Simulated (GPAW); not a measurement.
# 2H-TaOSe monolayer: dipole along the normal against field, fitted and tested on a withheld row

System: 2H-TaOSe monolayer, 1 Se, 1 Ta and 1 O in the cell. Cell as run: a = 3.200, b = 3.200, c = 18.845 Å, angles 90.0, 90.0, 120.0°, 3 atoms. From the study “Screening of a field by 2H-TaOSe monolayer”.

Method: GPAW, PAW setups; layer in a repeated cell with vacuum, relaxation of atoms and in-plane cell; induced dipole against applied field (GPAW 26.7.0). Settings shared by all rows: cutoff 500 eV. The relaxation of atoms and cell ran in a fully periodic cell without the dipole layer, so the atoms of this polar layer felt a small spurious field. The cell holds an odd number of electrons, so without spin polarisation it must come out metallic and without a moment, whatever its true state. The layer's cell and atoms come from the relaxation; spin-orbit coupling and temperature are left out.

Computed values, one withheld:

| field (V/Å) | dipole along the normal (e·Å) |
| --- | --- |
| -0.2 | -0.0650 |
| -0.1 | -0.0430 |
| -0.05 | ? |
| 0 | -0.0209 |
| 0.05 | -0.0099 |
| 0.1 | 0.0012 |
| 0.2 | 0.0233 |
| 0.3 | 0.0454 |

**Question.** Choose a law, fit it, and give the withheld dipole along the normal (field = -0.05 V/Å).

**Law.** In a weak field the induced dipole is proportional to the field, so the points should lie on a straight line whose intercept is the permanent dipole. In symbols, p = c0 + c1 F, with dipole along the normal in e·Å.

**Fit.** Least squares on 7 rows: the means are 0.05 for F and -0.00984286 for the value; the sums about the means are Sxx = 0.175 and Sxy = 0.03865. So c1 = Sxy/Sxx = 0.220857 and c0 = -0.00984286 − c1 × 0.05 = -0.020886.

| field (V/Å) | computed | fit | computed − fit |
| --- | --- | --- | --- |
| -0.2 | -0.0650 | -0.06506 | 0.00006 |
| -0.1 | -0.0430 | -0.04297 | -0.00003 |
| 0 | -0.0209 | -0.02089 | -0.00001 |
| 0.05 | -0.0099 | -0.00984 | -0.00006 |
| 0.1 | 0.0012 | 0.00120 | 0.00000 |
| 0.2 | 0.0233 | 0.02329 | 0.00001 |
| 0.3 | 0.0454 | 0.04537 | 0.00003 |

The slope, 0.221 e Å²/V, is the response of the cell; times 14.40 eV Å it is a polarisability volume α of 3.18 Å³. Over the cell's area of 8.867 Å², 4πα/A = 4.51 Å, which in a slab model is d (1 − 1/ε).

**Prediction.** At field = -0.05 V/Å the law predicts -0.03193 e·Å. The computed value is -0.0319 e·Å, within one unit of its last digit of the prediction. The row lies between fitted rows, so this is an interpolation. The miss is of the size of the rounding of the printed values.

Wall times in the study that this comes from, which may hold more runs than are used here (GPAW, whole script, PBE, TaSeO, 3 atoms, k-mesh 12×12, cutoff 500 eV): 8 runs, 39 s to 2.7 min each, on 1 thread of Arm Neoverse V2, shared host.

[Hosts, paths, dates, database ids (printed as entryN), source tags and the programs' standing remarks are cut or masked in the printed files.]
